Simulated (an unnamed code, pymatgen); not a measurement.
**An unknown phase: cell and symmetry from its lines**

Radiation: neutrons of λ = 1.594 Å. One phase. Its formula is Sr3Al.

The pattern is calculated, not measured: kinematic powder neutron diffraction, constant wavelength, bound coherent scattering lengths of natural elements, Lorentz factor 1/(sin² θ cos θ), nuclear scattering alone (pymatgen; no thermal factor). Listed are lines of intensity 1 or more between 10° and 90°.

```csv
2θ (°),I
18.647,3.7
21.563,2.1
30.681,100.0
36.144,3.1
43.942,26.0
48.121,1.9
49.454,1.8
54.545,72.3
58.158,1.9
63.890,28.4
67.195,2.2
68.278,1.4
72.535,47.8
80.785,14.1
83.820,1.7
88.845,77.2
```

Find the lattice, the cell and the symmetry.

Take 1/d² = (2 sin θ/λ)² for each line. The values are whole multiples N of one number, 0.013773 Å⁻², so the metric is cubic with N = h² + k² + l².

| 2θ (°) | 1/d² (Å⁻²) | N | hkl | a = d√N (Å) |
| --- | --- | --- | --- | --- |
| 18.647 | 0.04132 | 3 | 111 | 8.5208 |
| 21.563 | 0.05509 | 4 | 200 | 8.5211 |
| 30.681 | 0.11018 | 8 | 220 | 8.5209 |
| 36.144 | 0.15150 | 11 | 311 | 8.5211 |
| 43.942 | 0.22037 | 16 | 400 | 8.5209 |
| 48.121 | 0.26168 | 19 | 331 | 8.5211 |
| 49.454 | 0.27545 | 20 | 420 | 8.5210 |
| 54.545 | 0.33055 | 24 | 422 | 8.5209 |
| 58.158 | 0.37186 | 27 | 511, 333 | 8.5210 |
| 63.890 | 0.44072 | 32 | 440 | 8.5210 |
| 67.195 | 0.48205 | 35 | 531 | 8.5210 |
| 68.278 | 0.49582 | 36 | 442, 600 | 8.5210 |
| 72.535 | 0.55090 | 40 | 620 | 8.5210 |
| 80.785 | 0.66109 | 48 | 444 | 8.5210 |
| 83.820 | 0.70240 | 51 | 551, 711 | 8.5210 |
| 88.845 | 0.77128 | 56 | 642 | 8.5210 |

Cell: a = 8.5210 Å; volume 618.7 Å³.

All indices obey h, k, l all odd or all even, so the lattice is face-centred (F). The space group sets no further condition on zones or rows. Absences alone leave F23, Fm-3, F432, F-43m and Fm-3m; intensities must choose among them.

In the model, 4 formula units of Sr3Al fill the cell, 38.7 Å³ a site, density 3.11 g/cm³.

Structure used (Sr₃Al, Fm-3m (no. 225)):

```
site  atom    x    y    z
  8c    Sr  1/4  1/4  3/4
  4b    Sr  1/2    0    0
  4a    Al    0    0    0
```

The structure is made up (other elements in a known structure type) and was relaxed with DFT (PBE) in that symmetry; it need not be stable.

Wall times of the underlying runs (Sr3Al), all on 4 threads of Intel Xeon 6975P-C (Granite Rapids), shared host:

| program | run | level | atoms | k-mesh | cutoff | wall time |
| --- | --- | --- | --- | --- | --- | --- |
| pymatgen | neutron powder pattern | – | – | – | – | 1.5 s |
| unnamed code | cell relaxation | PBE | 4 | 6×6×6 | 420 eV | 1.4 s |

[Logs are printed without paths, hosts, clocks, repeated set-up lines and the standing remarks that a program may print on its own settings, such as how far it seeks lower states.]

[A formula made up here can match a known compound.]
